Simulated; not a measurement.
# 1T-PtSe2, 1 layer, Te on Se sites (48 atoms): cheaper and dearer calculations compared, part 3 of 3

Aim: see how far forces, energy and gap of 1T-PtSe2, 1 layer, Te on Se sites (48 atoms) move when the settings change, and what each change costs. A setting counts as converged where the r.m.s. difference of forces stays under 1 % of the r.m.s. force.

Kohn-Sham DFT, PBE, PAW (set soft_2, large core), plane waves.

The cell: 16 Pt, 25 Se and 7 Te. Sampling is at Γ alone, for a cell whose shortest periodic width is 13 Å. Spin–orbit coupling is left out.

So far, gap on the k-mesh (eV): step 9 (what the reference run shows) 0.992.

## (10) Structure statistics

Bonds and neighbours are counted at the geometry of the runs.

Normalised to the volume that the atoms fill. Pair distribution functions g(r), in bins of 0.2 Å:

| r (Å) | total | Se-Se | Se-Pt | Se-Te | Pt-Pt | Pt-Te | Te-Te |
| --- | --- | --- | --- | --- | --- | --- | --- |
| 2.40 | 1.27 | 0.00 | 3.24 | 0.00 | 0.00 | 1.57 | 0.00 |
| 2.60 | 3.46 | 0.00 | 7.45 | 0.00 | 0.00 | 9.00 | 0.00 |
| 2.80 | 0.00 | 0.00 | 0.00 | 0.00 | 0.00 | 0.00 | 0.00 |
| 3.00 | 0.00 | 0.00 | 0.00 | 0.00 | 0.00 | 0.00 | 0.00 |
| 3.20 | 0.00 | 0.00 | 0.00 | 0.00 | 0.00 | 0.00 | 0.00 |
| 3.40 | 1.31 | 3.03 | 0.00 | 2.70 | 0.00 | 0.00 | 3.87 |
| 3.60 | 0.46 | 0.59 | 0.00 | 1.06 | 1.25 | 0.00 | 0.00 |
| 3.80 | 2.76 | 4.27 | 0.00 | 3.66 | 8.45 | 0.00 | 5.25 |
| 4.00 | 0.00 | 0.00 | 0.00 | 0.00 | 0.00 | 0.00 | 0.00 |
| 4.20 | 0.00 | 0.00 | 0.00 | 0.00 | 0.00 | 0.00 | 0.00 |
| 4.40 | 0.80 | 0.00 | 1.84 | 0.00 | 0.00 | 1.60 | 0.00 |
| 4.60 | 0.68 | 0.00 | 1.49 | 0.00 | 0.00 | 1.73 | 0.00 |
| 4.80 | 0.00 | 0.00 | 0.00 | 0.00 | 0.00 | 0.00 | 0.00 |
| 5.00 | 0.58 | 1.32 | 0.00 | 1.22 | 0.00 | 0.00 | 1.73 |
| 5.20 | 0.01 | 0.04 | 0.00 | 0.00 | 0.00 | 0.00 | 0.00 |
| 5.40 | 0.00 | 0.00 | 0.00 | 0.00 | 0.00 | 0.00 | 0.00 |
| 5.60 | 0.00 | 0.00 | 0.00 | 0.00 | 0.00 | 0.00 | 0.00 |
| 5.80 | 1.73 | 0.00 | 3.92 | 0.00 | 0.00 | 3.85 | 0.00 |
| 6.00 | 0.02 | 0.00 | 0.03 | 0.00 | 0.00 | 0.09 | 0.00 |
| 6.20 | 0.65 | 1.44 | 0.00 | 1.63 | 0.00 | 0.00 | 0.75 |
| 6.40 | 1.10 | 1.64 | 0.00 | 1.88 | 3.03 | 0.00 | 1.42 |
| 6.60 | 0.09 | 0.16 | 0.00 | 0.14 | 0.20 | 0.00 | 0.00 |
| 6.80 | 0.00 | 0.00 | 0.00 | 0.00 | 0.00 | 0.00 | 0.00 |
| 7.00 | 0.00 | 0.00 | 0.00 | 0.00 | 0.00 | 0.00 | 0.00 |
| 7.20 | 0.00 | 0.00 | 0.00 | 0.00 | 0.00 | 0.00 | 0.00 |
| 7.40 | 0.74 | 1.06 | 0.00 | 1.18 | 2.32 | 0.00 | 0.53 |
| 7.60 | 0.07 | 0.10 | 0.00 | 0.22 | 0.10 | 0.00 | 0.00 |
| 7.80 | 0.80 | 0.00 | 1.81 | 0.00 | 0.00 | 1.72 | 0.00 |

Bonds by pair of elements; cutoffs follow the first minimum of g(r), held within bounds set by covalent radii, and pairs that aren't listed don't count as bonded:

| pair A-B | cutoff (Å) | bonds | mean length (Å) | spread (Å) | shortest (Å) | B about A | A about B |
| --- | --- | --- | --- | --- | --- | --- | --- |
| Se-Pt | 3 | 75 | 2.52 | 0.029 | 2.40 | 3 | 4.69 |
| Pt-Te | 3.21 | 21 | 2.52 | 0.02 | 2.49 | 1.31 | 3 |

How many atoms have how many bonded neighbours:

| element | mean | 3 | 6 |
| --- | --- | --- | --- |
| Pt | 6 | 0 | 16 |
| Se | 3 | 25 | 0 |
| Te | 3 | 7 | 0 |

Bond angles, per cent of each kind in bins of 5°:

| angle (°) | Se-Pt-Se | Se-Pt-Te | Pt-Se-Pt | Pt-Te-Pt | Te-Pt-Te |
| --- | --- | --- | --- | --- | --- |
| 80–85 | 30.9 | 32.5 | 0.0 | 0.0 | 42.9 |
| 85–90 | 9.4 | 6.5 | 0.0 | 0.0 | 0.0 |
| 90–95 | 8.1 | 11.7 | 24.0 | 14.3 | 14.3 |
| 95–100 | 31.5 | 29.9 | 76.0 | 85.7 | 21.4 |
| 100–105 | 0.0 | 0.0 | 0.0 | 0.0 | 0.0 |
| 105–110 | 0.0 | 0.0 | 0.0 | 0.0 | 0.0 |
| 110–115 | 0.0 | 0.0 | 0.0 | 0.0 | 0.0 |
| 115–120 | 0.0 | 0.0 | 0.0 | 0.0 | 0.0 |
| 120–125 | 0.0 | 0.0 | 0.0 | 0.0 | 0.0 |
| 125–130 | 0.0 | 0.0 | 0.0 | 0.0 | 0.0 |
| 130–135 | 0.0 | 0.0 | 0.0 | 0.0 | 0.0 |
| 135–140 | 0.0 | 0.0 | 0.0 | 0.0 | 0.0 |
| 140–145 | 0.0 | 0.0 | 0.0 | 0.0 | 0.0 |
| 145–150 | 0.0 | 0.0 | 0.0 | 0.0 | 0.0 |
| 150–155 | 0.0 | 0.0 | 0.0 | 0.0 | 0.0 |
| 155–160 | 0.0 | 0.0 | 0.0 | 0.0 | 0.0 |
| 160–165 | 0.0 | 0.0 | 0.0 | 0.0 | 0.0 |
| 165–170 | 0.0 | 0.0 | 0.0 | 0.0 | 0.0 |
| 170–175 | 0.0 | 0.0 | 0.0 | 0.0 | 0.0 |
| 175–180 | 20.1 | 19.5 | 0.0 | 0.0 | 21.4 |

Bond angles (no mean is given where the spread exceeds 20°):

| angle | count | mean (°) | spread (°) |
| --- | --- | --- | --- |
| Se-Pt-Se | 149 | - | - |
| Se-Pt-Te | 77 | - | - |
| Pt-Se-Pt | 75 | 95.7 | 1 |
| Pt-Te-Pt | 21 | 95.7 | 0.9 |
| Te-Pt-Te | 14 | - | - |

For some of the pairs, g(r) has its first main peak near 2.51 Å (Se-Pt), 3.73 Å (Pt-Pt) and 2.52 Å (Pt-Te). Counting bonds as in the table, all Pt atoms have 6, all Se atoms have 3 and all Te atoms have 3 bonded neighbours.

A closer look about Te21, which bears the longest force: 13 atoms, nearest first, numbered in the order of the input, with positions taken from that point.

| atom | x | y | z | distance (Å) | bonds | intrinsic-atomic-orbital charge (e) | Fx | Fy | Fz (eV/Å) |
| --- | --- | --- | --- | --- | --- | --- | --- | --- | --- |
| Te21 | 0.00 | 0.00 | 0.00 | 0.00 | 3 | 0.00 | -0.16 | 0.46 | -3.24 |
| Pt31 | 1.85 | -1.06 | 1.31 | 2.51 | 6 | 0.33 | 0.60 | 0.36 | 1.19 |
| Pt34 | -0.04 | 2.18 | 1.27 | 2.52 | 6 | 0.51 | 0.41 | 0.76 | 1.03 |
| Pt19 | -1.90 | -1.05 | 1.28 | 2.52 | 6 | 0.39 | -0.54 | 0.38 | -0.88 |
| Se32 | 1.81 | 1.10 | 2.59 | 3.35 | 3 | -0.35 | 0.04 | 0.35 | 0.71 |
| Te17 | -0.05 | -2.14 | 2.60 | 3.37 | 3 | -0.01 | 0.03 | -0.38 | 2.76 |
| Se20 | -1.88 | 1.07 | 2.61 | 3.38 | 3 | -0.30 | -0.08 | 0.42 | 0.21 |
| Te18 | 1.84 | -3.21 | -0.02 | 3.70 | 3 | 0.00 | -0.17 | -0.03 | -3.05 |
| Te33 | 3.72 | -0.02 | -0.03 | 3.72 | 3 | 0.02 | 0.19 | 0.70 | -2.60 |
| Se24 | -1.87 | 3.22 | 0.02 | 3.72 | 3 | -0.33 | -0.39 | -0.05 | -0.92 |
| Se6 | -1.88 | -3.22 | -0.02 | 3.73 | 3 | -0.30 | -0.41 | 0.01 | -0.48 |
| Se36 | 1.84 | 3.27 | -0.01 | 3.75 | 3 | -0.30 | -0.12 | -0.15 | -0.37 |
| Se9 | -3.77 | 0.02 | -0.02 | 3.77 | 3 | -0.34 | -0.30 | 0.27 | -0.43 |

The column of bonds counts only the pairs Se-Pt within 3.00 Å, Pt-Te within 3.21 Å; other neighbours, such as metal atoms beside each other in a compound, aren't counted, and periodic images can show an atom twice.

## (11) Outcome

| Quantity | Value |
| --- | --- |
| free energy per atom | -6238.5950 eV/atom |
| r.m.s. force component | 0.8278 eV/Å |
| gap (highest filled to lowest empty level) | 0.9922 eV |
| potential in mid-vacuum, over the Fermi level | 4.75 eV |
| wall time of the 6 DFT runs | 3.2 min |

What this shows: No finished run tests a higher cutoff or a denser k-mesh on its own, so convergence there is open. Of the numerical variants, cutoff 300 eV (2.5 %), basis.ecutwfc = "18.4 Ry" and scf.occupations.method = "methfessel_paxton" (5.2 %) and cutoff 250 eV (5.5 %) lie over 1 %. Among the changes of functional, dispersion, potentials or spin set against this reference, functional PBEsol moves the forces most, by 228 meV/Å r.m.s. (28 %).

Between filled and empty levels lie 0.992 eV at Γ alone; the mesh holds the band edges only if they fold onto it, so the gap at this level can be narrower or closed. The potential stands 5.25 eV above the highest filled level over the upper face and 5.24 eV under the lower one, a reading of the ionisation potential at this level on the run's k-points. Counting bonds as in the table, all Pt atoms have 6, all Se atoms have 3 and all Te atoms have 3 bonded neighbours.

What to keep in mind: The geometry was built by rule, was displaced at random and isn't relaxed at this level: its force components are 0.83 eV/Å r.m.s.

Wall times in the study that this comes from, which may hold more runs than are used here (Te7Pt16Se25, 48 atoms, k-mesh 1×1×1), all on 4 threads of Arm Neoverse V1, shared host:

| run | level | cutoff | wall time |
| --- | --- | --- | --- |
| SCF and DOS | PBE | 420 eV | 48 s |
| SCF and DOS | PBE+D3(BJ) | 420 eV | 41 s |
| SCF and DOS (altered settings) | PBE | 300 eV | 25 s |
| SCF and DOS | PBEsol | 420 eV | 38 s |
| SCF and DOS (altered settings) | PBE | 250 eV | 20 s |
| SCF and DOS (altered settings) | PBE | 250.3 eV | 21 s |

[Hosts, paths, dates, database ids (printed as entryN), source tags and the programs' standing remarks are cut or masked in the printed files.]
